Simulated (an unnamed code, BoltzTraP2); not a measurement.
# Carriers in RbCuCl2 (invented, CuAu-ordered zincblende type), part 2 of 3

Aim: where do the bands of RbCuCl2 (invented, CuAu-ordered zincblende type) have their extrema, how heavy are electrons and holes, and what Seebeck coefficient follows?

unnamed code; DFT PBEsol, scalar-relativistic, plane waves, PAW.

So far, gap on the ground-state mesh (eV): step 2 (a first look on a coarse mesh) 1.11; step 3 (relaxing cell and atoms) 1.18; step 4 (relaxing cell and atoms, k-mesh 6×6×4, smearing width 0.02 eV) 1.14. The relaxed cell has a = 4.257, c = 6.401 Å (conventional setting).

## Step 5: Tight relaxation

The runs that follow take small differences, which need a base closer to rest than an ordinary relaxation gives.

input.yaml reads:

```yaml
crystal:
  lattice:
    - [4.2567489841, 0.0, 0.0]
    - [0.0, 4.2567489841, 0.0]
    - [0.0, 0.0, 6.4011601344]
  atoms:
    - { symbol: Rb, position: [0.0, 0.0, 0.0] }
    - { symbol: Cu, position: [0.5, 0.5, 0.5] }
    - { symbol: Cl, position: [0.0, 0.5, 0.3461720295] }
    - { symbol: Cl, position: [0.5, 0.0, 0.6538279705] }
kpoints:
  mp_grid: { grid: [6, 6, 4] }
hamiltonian:
  xc: pbesol
scf:
  occupations: { method: fixed }
output:
  forces: true
  stress: true
  eigenvalues: true
  write_density: true
  write_potential: true
  elf: true
  volumetric_format: npy
relax:
  adjacent_minimum: "off"
  f_tol: 0.001
  max_steps: 60
  cell: { stress_tol: 0.01 }
```

Run with:

```bash
> dft run input.yaml --threads 2 --pin off --max-ram 5120MiB --backend cpu --events-out ev --progress --plain --runs-dir out
```

Numbers of over 12 decimals in the logs are rounded to 6 here.

What it wrote:

```text
[...]
Crystal: 4 atoms, lattice volume = 115.988 Å³
Basis set: ecut = 420 eV, 2245 PW (Γ), exchange–correlation on 60×60×90 points (8 copies of the dense FFT grid, shifted against one another)
Bands: 26, of which v1, the nominal top of the filled ones, is band 21 counted from 1 (20 counted from 0)
Symmetry: 8 space group operations
[...]
k-points: 30 of 144 (time reversal used)
[...]
SCF iter   1: F=—  HF=-11931.523469 eV  |F-HF|=—  |Δ(HF+E_count)|=         —  Δρ=5.94e-3  dr2=3.51e-2  ethr=1.77e-3  ⟨swp⟩=5.0  Hψ=3090  notcnv=0  defer=85
[...]
SCF iter   8: F=-11931.514081 eV  HF=-11931.514081 eV  |F-HF|=7.03e-9  |Δ(HF+E_count)|=   8.15e-8  Δρ=3.74e-6  dr2=1.37e-8  ethr=2.38e-10  ⟨swp⟩=15.4  Hψ=6747  notcnv=0
SCF 1 converged in 8 iterations: F = -11931.514081 eV  dr2 = 1.37e-8
[...]
relax step   1: F+E_penalty+E_count = -11931.51408051 eV  Δ(F+E_penalty+E_count) = +0.000e0 eV  max|allowed force component| = 4.635e-3 eV/Å  Δτ_max = 0.0000 Å  P = +0.031 GPa  Ω = 115.988 Å³  (8 SCF iters, dr2 threshold 1.00e-7 eV, accepted)
Crystal: 4 atoms, lattice volume = 116.041 Å³
[...]
SCF iter   5: F=-11931.514085 eV  HF=-11931.514085 eV  |F-HF|=6.08e-10  |Δ(HF+E_count)|=   6.04e-9  Δρ=8.79e-7  dr2=1.87e-9  ethr=7.79e-12  ⟨swp⟩=9.4  Hψ=6020  notcnv=0
SCF 2 converged in 5 iterations: F = -11931.514085 eV  dr2 = 1.87e-9
relax step   2: F+E_penalty+E_count = -11931.51408530 eV  Δ(F+E_penalty+E_count) = -4.789e-6 eV  max|allowed force component| = 2.566e-3 eV/Å  Δτ_max = 0.0003 Å  P = +0.018 GPa  Ω = 116.041 Å³  energy of the carried Pulay correction = -5.612e-6 eV  (5 SCF iters, dr2 threshold 3.27e-9 eV, accepted)
Crystal: 4 atoms, lattice volume = 116.108 Å³
[...]
SCF iter   6: F=-11931.514083 eV  HF=-11931.514083 eV  |F-HF|=2.11e-10  |Δ(HF+E_count)|=   1.30e-9  Δρ=5.83e-7  dr2=3.39e-10  ethr=2.63e-12  ⟨swp⟩=10.9  Hψ=5623  notcnv=0
SCF 3 converged in 6 iterations: F = -11931.514083 eV  dr2 = 3.39e-10
relax step   3: F+E_penalty+E_count = -11931.51408303 eV  Δ(F+E_penalty+E_count) = +2.264e-6 eV  max|allowed force component| = 1.807e-4 eV/Å  Δτ_max = 0.0003 Å  P = +0.000 GPa  Ω = 116.108 Å³  energy of the carried Pulay correction = -1.289e-5 eV  (6 SCF iters, dr2 threshold 1.10e-9 eV, accepted)
[...]
SCF iter   7: F=-11931.514093 eV  HF=-11931.514093 eV  |F-HF|=3.64e-12  |Δ(HF+E_count)|=  6.37e-11  Δρ=2.90e-8  dr2=1.21e-12  ethr=1.00e-12  ⟨swp⟩=12.1  Hψ=5334  notcnv=0
SCF 4 converged in 7 iterations: F = -11931.514093 eV  dr2 = 1.21e-12
relax step   4: F+E_penalty+E_count = -11931.51409313 eV  Δ(F+E_penalty+E_count) = -1.010e-5 eV  max|allowed force component| = 1.828e-4 eV/Å  Δτ_max = 0.0000 Å  P = +0.000 GPa  Ω = 116.108 Å³  stress off target by 3.44e-3 GPa  SCF on the basis re-selected at this cell (its energy is not comparable with the rows above)  (7 SCF iters)
basis re-selected at this cell: Δ(F+E_penalty+E_count) = -1.010e-5 eV, ΔP = -0.000 GPa vs the last step (what re-selecting the basis moved, of the pressure what is left beyond the Pulay correction that the steps carried, after the strain that the cell walked since its last selection, with what the two solves' SCF thresholds leave and, on support functions, any second-order correction that the steps lacked; it is no m [...]
SCF converged after 7 iterations
Free energy (F): -11931.514093 eV
[...]
Internal energy: -11931.514093 eV  (E = F + TS)
E sigma→0 (E₀):  -11931.514093 eV
Fermi energy:    4.512749 eV
[...]
--- Forces (eV/Å), atoms counted from 1 ---
  atom   1  Rb    -0.00000000     0.00000000    -0.00000000
  atom   2  Cu     0.00000000     0.00000000     0.00000000
  atom   3  Cl     0.00000000     0.00000000     0.00018276
  atom   4  Cl     0.00000000     0.00000000    -0.00018276
  max |Σ_I F_I| component: 6.88e-16 eV/Å
--- Stress (GPa, compression-positive) ---
        0.001791       0.000000       0.000000
        0.000000       0.001791       0.000000
        0.000000       0.000000      -0.003444
  P = ⅓ Tr σ = 0.0000 GPa (0.000 kbar)
--- Band table (eV; the first three rows and the last of 30) ---
  k-point 0: bands = [... 17 lower, 3.5845, 4.2688, 4.2688, 4.3933, 5.6506, 7.6343, 9.1435, 9.3565, ... 1 higher]
  k-point 1: bands = [... 17 lower, 3.5729, 4.2819, 4.2819, 4.3334, 6.1023, 7.7426, 8.7725, 9.6624, ... 1 higher]
  k-point 2: bands = [... 17 lower, 3.5629, 4.2931, 4.2952, 4.2952, 7.0227, 7.1152, 8.9570, 9.6427, ... 1 higher]
  k-point 29: bands = [... 17 lower, 3.3461, 3.3461, 3.9420, 4.0300, 8.3414, 8.8861, 8.8861, 10.8123, ... 1 higher]
--- Relaxed structure (3 steps of the walk, 3 accepted, 1 SCFs on fresh bases) ---
[...]
cell:  # Å, volume = 116.1084 Å³
    - [4.258455, 0.0, 0]
    - [0.0, 4.258455, 0.0]
    - [0, 0.0, 6.402648]
  atoms:
    - { symbol: Rb, position: [0, 0.0, 0] }
    - { symbol: Cu, position: [0.500000, 0.500000, 0.500000] }
    - { symbol: Cl, position: [0, 0.500000, 0.346070] }
    - { symbol: Cl, position: [0.500000, 0.0, 0.653930] }
```

It took 6.9 s on 2 threads of AMD EPYC 9R45, shared host; peak memory 0.47 GiB; 13 s of CPU time.

Little changed from the start: no atom moved by 0.005 Å and no cell edge by 0.1 %.

This step gave:

```
pressure                            : 4.57e-5 GPa
volume per atom                     : 29.03 Å³
direct gap on the ground-state mesh : 1.257 eV
```

ELF in the ac plane at fractional y = 0.000, with atoms of Rb and Cl within 0.2 Å of it. It is the smooth field of the valence electrons, not physical close to the nuclei.

Ten even steps from '0' (0.00) to '9' (0.89), each cell a mean:
```
36984000016985
89961012103899
99621367521389
65213799862135
10038999996201
00279988999610
00589964799730
01589964799730
00479988999620
00158999997400
00025788864100
00001355431000
00000111100000
00000000000000
00000000000000
00000000000000
54210000000134
98752000003689
99984100026999
57996100037996
05996100037983
```
Columns run along a (4.3 Å), rows up along c (6.4 Å). Atoms in or near the plane, at fractional coordinates: Rb at (0.00, 0.00), Cl at (0.50, 0.65).

Electrostatic potential energy in the ac plane at fractional y = 0.000, with atoms of Rb and Cl within 0.2 Å of it. With pseudopotentials it is smooth inside the atoms' cores, unlike the true potential.

Values in eV, 21 rows by 14 columns, each cell a mean:
```
-76 -74 -38  -7   2   5   6   7   6   4   0 -14 -56 -76
-64 -49 -17  -2   4   6   7   7   7   5   2  -6 -30 -56
-17 -11  -2   3   5   7   7   7   7   6   5   1  -5 -13
  0   1   4   5   6   5   3   2   4   6   6   5   3   1
  5   6   6   6   5  -3 -13 -17 -10   1   6   7   6   5
  7   8   8   6   0 -22 -38 -43 -34 -12   3   7   8   8
  9   9   8   6  -6 -34 -49 -52 -45 -23   0   7   8   9
  9   9   9   6  -5 -33 -48 -52 -45 -23   0   8   9   9
 10  10   9   7   1 -20 -37 -41 -33 -11   4   8   9  10
 10  10   9   9   6  -1 -10 -14  -7   3   7   9  10  10
 10  10  10   9   8   6   5   4   5   7   9   9  10  10
 10  10  10   9   9   9   8   8   8   9   9  10  10  10
  9   9   9   9   9   9   9   9   9   9   9   9   9   9
  9   9   9   9   9   9   9   9   9   9   9   9   9   9
  8   8   8   8   8   8   8   8   8   8   8   8   8   8
  6   6   7   7   8   8   8   8   8   8   7   7   7   6
  2   3   5   6   7   7   7   7   7   7   6   5   4   3
 -9  -5   0   3   5   6   7   7   7   6   5   2  -2  -7
-47 -31 -10   0   4   6   6   6   6   5   3  -3 -17 -38
-75 -70 -32  -6   2   5   6   6   6   4   0 -11 -49 -74
-76 -75 -47  -9   2   5   6   6   6   4  -1 -17 -64 -76
```
Columns run along a (4.3 Å; values clipped at the 3rd and 97th percentile), rows up along c (6.4 Å). Atoms in or near the plane, at fractional coordinates: Rb at (0.00, 0.00), Cl at (0.50, 0.65).

Valence density in the ac plane at fractional y = 0.000, with atoms of Rb and Cl within 0.2 Å of it. It is the smooth field of the valence electrons, not physical close to the nuclei.

Ten even steps from '_' (0.0 e/Å³) to '@' (2.0 e/Å³), each cell a mean:
```
%%@@##--____________..==@@@@
@@%%++..______________::**@@
++--::________________..::==
....______..::::::..______..
________..--++**++::..______
______..--**%%##%%++::______
______..==%%++::####--..____
______..==%%++::##**::______
______..::**%%####==::______
________..--==++==::..______
__________....::..__________
____________________________
____________________________
____________________________
____________________________
____________________________
____________________________
--::..__________________..--
%%**--..______________::++##
@@@@##::____________..==%%@@
++@@%%--____________..++@@%%
```
Columns run along a (4.3 Å), rows up along c (6.4 Å). Atoms in or near the plane, at fractional coordinates: Rb at (0.00, 0.00), Cl at (0.50, 0.65).

## Step 6: Band mesh and path

Transport needs the bands over the whole zone. They are solved at fixed density on 14×14×10 points, with empty bands.

input.yaml reads:

```yaml
crystal:
  lattice:
    - [4.2584552689, 0.0, 0.0]
    - [0.0, 4.2584552689, 0.0]
    - [0.0, 0.0, 6.4026477904]
  atoms:
    - { symbol: Rb, position: [0.0, 0.0, 0.0] }
    - { symbol: Cu, position: [0.5, 0.5, 0.5] }
    - { symbol: Cl, position: [0.0, 0.5, 0.3460699535] }
    - { symbol: Cl, position: [0.5, 0.0, 0.6539300465] }
kpoints:
  mp_grid: { grid: [6, 6, 4] }
  band_path:
    path:
      - [[0.0, 0.0, 0.0], [0.0, 0.5, 0.0], [0.5, 0.5, 0.0], [0.0, 0.0, 0.0], [0.0, 0.0, 0.5], [0.0, 0.5, 0.5], [0.5, 0.5, 0.5], [0.0, 0.0, 0.5]]
      - [[0.0, 0.5, 0.0], [0.0, 0.5, 0.5]]
      - [[0.5, 0.5, 0.0], [0.5, 0.5, 0.5]]
    npoints: 8
hamiltonian:
  xc: pbesol
scf:
  occupations: { method: gaussian, width: 0.01 }
  n_extra_bands: 10
output:
  eigenvalues: true
  boltztrap: { nscf_kmesh: [14, 14, 10] }
checkpoint:
  read: start.run
  write: ck
  compress: false
  write_wavefunctions: false
  write_every: 100000
```

What it wrote:

```text
Warning: checkpoint.read: basis.xc_grid differs: saved 2, current 1 (points along each axis for each point of the dense box; where the key is left out runs that use forces, runs that use the stress, dielectric runs by a finite field, finite-displacement phonons, runs of phonons.displacement_patterns under a GGA or a meta-GGA, phonons by method: dfpt, dielectric runs by the response, runs on support functions, runs on [...]
[...]
Crystal: 4 atoms, lattice volume = 116.108 Å³
Basis set: ecut = 420 eV, 2245 PW (Γ)
Bands: 31, of which v1, the nominal top of the filled ones, is band 21 counted from 1 (20 counted from 0)
Symmetry: 8 space group operations
[...]
k-points: 30 of 144 (time reversal used)
[...]
SCF iter   1: F=—  HF=-11931.514107 eV  |F-HF|=—  |Δ(HF+E_count)|=         —  Δρ=1.43e-6  dr2=3.00e-9  ethr=6.56e-7  ⟨swp⟩=3.5  Hψ=7289  notcnv=0
eigensolver tolerance schedule: the retry pair's looser diagonalisation over-reported the residual by 91776.20 of it (diagonalisation noise at an unbounded share of the residual, at the tolerance the schedule requests for it); recorded, not acted on — ethr = c·dr2/N_el stays at c = 1.0e-1
[...]
SCF iter   2: F=—  HF=-11931.514108 eV  |F-HF|=—  |Δ(HF+E_count)|=   9.33e-7  Δρ=1.65e-6  dr2=2.48e-9  ethr=7.15e-12  ⟨swp⟩=6.9  Hψ=4144  notcnv=0
SCF iter   3: F=-11931.514108 eV  HF=-11931.514108 eV  |F-HF|=2.36e-11  |Δ(HF+E_count)|=  4.26e-10  Δρ=5.39e-7  dr2=3.23e-10  ethr=5.91e-12  ⟨swp⟩=1.1  Hψ=2150  notcnv=0
SCF 1 converged in 3 iterations: F = -11931.514108 eV  dr2 = 3.23e-10
[...]
NSCF: frozen V_eff on 75 k-points
[...]
SCF converged after 3 iterations
Free energy (F): -11931.514108 eV
[...]
Internal energy: -11931.514108 eV  (E = F + TS)
E sigma→0 (E₀):  -11931.514108 eV
Fermi energy:    5.081786 eV
[...]
--- Band table (eV; the first three rows and the last of 30) ---
  k-point 0: bands = [... 17 lower, 3.5845, 4.2688, 4.2688, 4.3933, 5.6507, 7.6344, 9.1435, 9.3565, ... 6 higher]
  k-point 1: bands = [... 17 lower, 3.5729, 4.2819, 4.2819, 4.3334, 6.1024, 7.7427, 8.7726, 9.6625, ... 6 higher]
  k-point 2: bands = [... 17 lower, 3.5629, 4.2931, 4.2952, 4.2952, 7.0228, 7.1153, 8.9570, 9.6429, ... 6 higher]
  k-point 29: bands = [... 17 lower, 3.3461, 3.3461, 3.9420, 4.0300, 8.3414, 8.8863, 8.8863, 10.8123, ... 6 higher]
```

The job ended after 11 s (2 threads; peak memory 0.67 GiB; 23 s of CPU time).

Electronic bands along the path, in eV, zero at the Fermi level of the run; v1 is the highest filled band, c1 the lowest empty one:

```csv
point,v4,v3,v2,v1,c1,c2,c3,c4
Γ,-1.50,-0.81,-0.81,-0.69,0.57,2.55,4.06,4.28
halfway,-1.52,-1.31,-0.89,-0.61,1.52,3.17,4.12,4.93
X,-1.54,-1.28,-1.06,-0.64,2.71,3.32,3.81,5.60
halfway,-1.65,-1.51,-1.19,-0.78,3.32,3.67,4.13,4.67
M,-1.72,-1.72,-1.12,-1.03,2.95,3.97,3.97,5.91
halfway,-1.54,-1.43,-1.19,-0.66,2.35,3.87,4.31,5.09
Γ,-1.50,-0.81,-0.81,-0.69,0.57,2.55,4.06,4.28
halfway,-1.51,-0.80,-0.80,-0.75,1.02,2.66,3.69,4.58
Z,-1.52,-0.79,-0.79,-0.79,1.94,2.03,3.88,4.56
halfway,-1.52,-1.31,-0.87,-0.62,2.11,2.91,4.16,4.95
R,-1.54,-1.26,-1.04,-0.67,2.31,3.89,4.31,5.09
halfway,-1.65,-1.51,-1.15,-0.86,3.10,4.07,4.29,4.89
A,-1.74,-1.74,-1.14,-1.05,3.26,3.80,3.80,5.73
halfway,-1.53,-1.43,-1.15,-0.69,2.78,3.40,4.72,4.81
Z,-1.52,-0.79,-0.79,-0.79,1.94,2.03,3.88,4.56
jump to X,-1.54,-1.28,-1.06,-0.64,2.71,3.32,3.81,5.60
halfway,-1.54,-1.27,-1.05,-0.66,2.48,3.56,4.08,5.35
R,-1.54,-1.26,-1.04,-0.67,2.31,3.89,4.31,5.09
jump to M,-1.72,-1.72,-1.12,-1.03,2.95,3.97,3.97,5.91
halfway,-1.73,-1.73,-1.08,-1.08,3.10,3.89,3.89,5.81
A,-1.74,-1.74,-1.14,-1.05,3.26,3.80,3.80,5.73
```

The path shows an indirect gap of 1.13 eV (valence top between M and Γ, conduction bottom at Γ). The least direct gap is 1.26 eV.

## Step 7: Search between mesh points

An extremum need not lie on a mesh point. Small steps around each candidate give slope and curvature, and a Newton step moves towards the true extremum.

input.yaml, the sections that differ from step 6:

```yaml
kpoints:
  mp_grid: { grid: [6, 6, 4] }
output:
  eigenvalues: true
  eigenstates:
    kpoints:
      - [0.142857143, 0.142857143, 0.0]
      - [0.176112566, 0.142857143, 0.0]
      - [0.142857143, 0.176112566, 0.0]
      - [0.142857143, 0.142857143, 0.05]
      - [0.166372278, 0.166372278, 0.0]
      - [0.166372278, 0.119342007, 0.0]
      - [0.166372278, 0.142857143, 0.035355339]
      - [0.166372278, 0.142857143, -0.035355339]
      - [0.142857143, 0.166372278, 0.035355339]
      - [0.142857143, 0.166372278, -0.035355339]
      - [0.109601719, 0.142857143, 0.0]
      - [0.142857143, 0.109601719, 0.0]
      - [0.142857143, 0.142857143, -0.05]
      - [0.119342007, 0.119342007, 0.0]
      - [0.119342007, 0.166372278, 0.0]
      - [0.119342007, 0.142857143, -0.035355339]
      - [0.119342007, 0.142857143, 0.035355339]
      - [0.142857143, 0.119342007, -0.035355339]
      - [0.142857143, 0.119342007, 0.035355339]
# crystal, hamiltonian, scf, checkpoint: as in step 6
```

What it wrote:

```text
[...]
Crystal: 4 atoms, lattice volume = 116.108 Å³
Basis set: ecut = 420 eV, 2245 PW (Γ)
Bands: 31, of which v1, the nominal top of the filled ones, is band 21 counted from 1 (20 counted from 0)
Symmetry: 8 space group operations
[...]
k-points: 30 of 144 (time reversal used)
[...]
SCF iter   3: F=-11931.514108 eV  HF=-11931.514108 eV  |F-HF|=2.36e-11  |Δ(HF+E_count)|=  4.26e-10  Δρ=5.39e-7  dr2=3.23e-10  ethr=5.91e-12  ⟨swp⟩=1.1  Hψ=2150  notcnv=0
SCF 1 converged in 3 iterations: F = -11931.514108 eV  dr2 = 3.23e-10
[...]
SCF converged after 3 iterations
Free energy (F): -11931.514108 eV
[...]
Internal energy: -11931.514108 eV  (E = F + TS)
E sigma→0 (E₀):  -11931.514108 eV
Fermi energy:    5.081786 eV
[...]
--- Band table (eV; the first three rows and the last of 30) ---
  k-point 0: bands = [... 17 lower, 3.5845, 4.2688, 4.2688, 4.3933, 5.6507, 7.6344, 9.1435, 9.3565, ... 6 higher]
  k-point 1: bands = [... 17 lower, 3.5729, 4.2819, 4.2819, 4.3334, 6.1024, 7.7427, 8.7726, 9.6625, ... 6 higher]
  k-point 2: bands = [... 17 lower, 3.5629, 4.2931, 4.2952, 4.2952, 7.0228, 7.1153, 8.9570, 9.6429, ... 6 higher]
  k-point 29: bands = [... 17 lower, 3.3461, 3.3461, 3.9420, 4.0300, 8.3414, 8.8863, 8.8863, 10.8123, ... 6 higher]
```

The job ended after 2.3 s (2 threads; peak memory 0.43 GiB; 4.4 s of CPU time).

## Step 8: Curvature at the band edges

Central differences along 13 directions give the curvature at each extremum. Two step lengths are used, which the caption names.

input.yaml, the sections that differ from step 7:

```yaml
output:
  eigenvalues: true
  eigenstates:
    kpoints:
      - [0.0, 0.0, 0.0]
      - [0.005422034, 0.0, 0.0]
      - [0.0, 0.005422034, 0.0]
      - [0.0, 0.0, 0.008152104]
      - [0.003833957, 0.003833957, 0.0]
      - [0.003833957, -0.003833957, 0.0]
      - [0.003833957, 0.0, 0.005764408]
      - [0.003833957, 0.0, -0.005764408]
      [... 151 more points cut here ...]
# crystal, kpoints, hamiltonian, scf, checkpoint: as in step 7
```

What it wrote:

```text
[...]
Crystal: 4 atoms, lattice volume = 116.108 Å³
Basis set: ecut = 420 eV, 2245 PW (Γ)
Bands: 31, of which v1, the nominal top of the filled ones, is band 21 counted from 1 (20 counted from 0)
Symmetry: 8 space group operations
[...]
k-points: 30 of 144 (time reversal used)
[...]
SCF iter   3: F=-11931.514108 eV  HF=-11931.514108 eV  |F-HF|=2.36e-11  |Δ(HF+E_count)|=  4.26e-10  Δρ=5.39e-7  dr2=3.23e-10  ethr=5.91e-12  ⟨swp⟩=1.1  Hψ=2150  notcnv=0
SCF 1 converged in 3 iterations: F = -11931.514108 eV  dr2 = 3.23e-10
[...]
SCF converged after 3 iterations
Free energy (F): -11931.514108 eV
[...]
Internal energy: -11931.514108 eV  (E = F + TS)
E sigma→0 (E₀):  -11931.514108 eV
Fermi energy:    5.081786 eV
[...]
--- Band table (eV; the first three rows and the last of 30) ---
  k-point 0: bands = [... 17 lower, 3.5845, 4.2688, 4.2688, 4.3933, 5.6507, 7.6344, 9.1435, 9.3565, ... 6 higher]
  k-point 1: bands = [... 17 lower, 3.5729, 4.2819, 4.2819, 4.3334, 6.1024, 7.7427, 8.7726, 9.6625, ... 6 higher]
  k-point 2: bands = [... 17 lower, 3.5629, 4.2931, 4.2952, 4.2952, 7.0228, 7.1153, 8.9570, 9.6429, ... 6 higher]
  k-point 29: bands = [... 17 lower, 3.3461, 3.3461, 3.9420, 4.0300, 8.3414, 8.8863, 8.8863, 10.8123, ... 6 higher]
```

Run time: 8.2 s. Hardware: 2 threads; peak memory 0.59 GiB.

Numbers from this step:

- gap: 1.133 eV
- least direct gap at the extrema: 1.257 eV

Principal masses from central differences at 0.008 and 0.03 1/Å; none where several bands meet, where no mass tensor could be fitted or where the gap at the point is too small for a parabola. Band extrema:

```csv
band,point,k1,k2,k3,valleys in the zone,degeneracy,E - E_VBM (eV),direct gap there (eV),m1 (m_e),m2 (m_e),m3 (m_e),DOS mass of one valley (m_e),conductivity mass (m_e),non-parabolicity (1/eV)
conduction,Γ,0,0,0,1,1,1.133,1.257,0.381,0.381,0.448,0.402,0.401,-
valence,Γ-M 0.28,0.1424,0.1424,0,4,1,0,1.869,1.91,3.48,18.2,4.95,3.47,-
valence,A,-0.5,-0.5,-0.5,1,1,-0.4881,4.311,4.9,4.9,6.32,5.33,5.3,-
```

Cartesian directions of the cell. Directional masses, by row:

```csv
band,point,branch from the edge,offset from the edge (eV),m along 100 (m_e),m along 010 (m_e),m along 001 (m_e),m along 110 (m_e),m along 101 (m_e),m along 011 (m_e),m along 111 (m_e)
conduction,Γ,1,0,0.381,0.381,0.448,0.381,0.412,0.412,0.401
valence,Γ-M 0.28,1,0,2.47,2.47,18.4,1.91,4.35,4.35,2.72
valence,A,1,0,4.9,4.9,6.32,4.9,5.52,5.52,5.29
valence,A,2,0.0879,-,-,-,-,-,-,-
```

Band alignment, in eV, zero at the valence-band maximum:

```csv
,energy (eV)
conduction Γ,1.13
valence Γ-M 0.28,0.00
valence A,-0.49
valence A,-0.58
```

The refined gap is 1.133 eV, 5 meV under the value on the ground-state mesh, which misses an extremum.

(Continued in part 3 of 3.)

[Launcher and loader lines and one remark on files are left out of these logs.]

[Logs are printed without paths, hosts, clocks, repeated set-up lines and the standing remarks that a program may print on its own settings, such as how far it seeks lower states.]

[Hosts, paths, dates, database ids (printed as entryN), source tags and the programs' standing remarks are cut or masked in the printed files.]
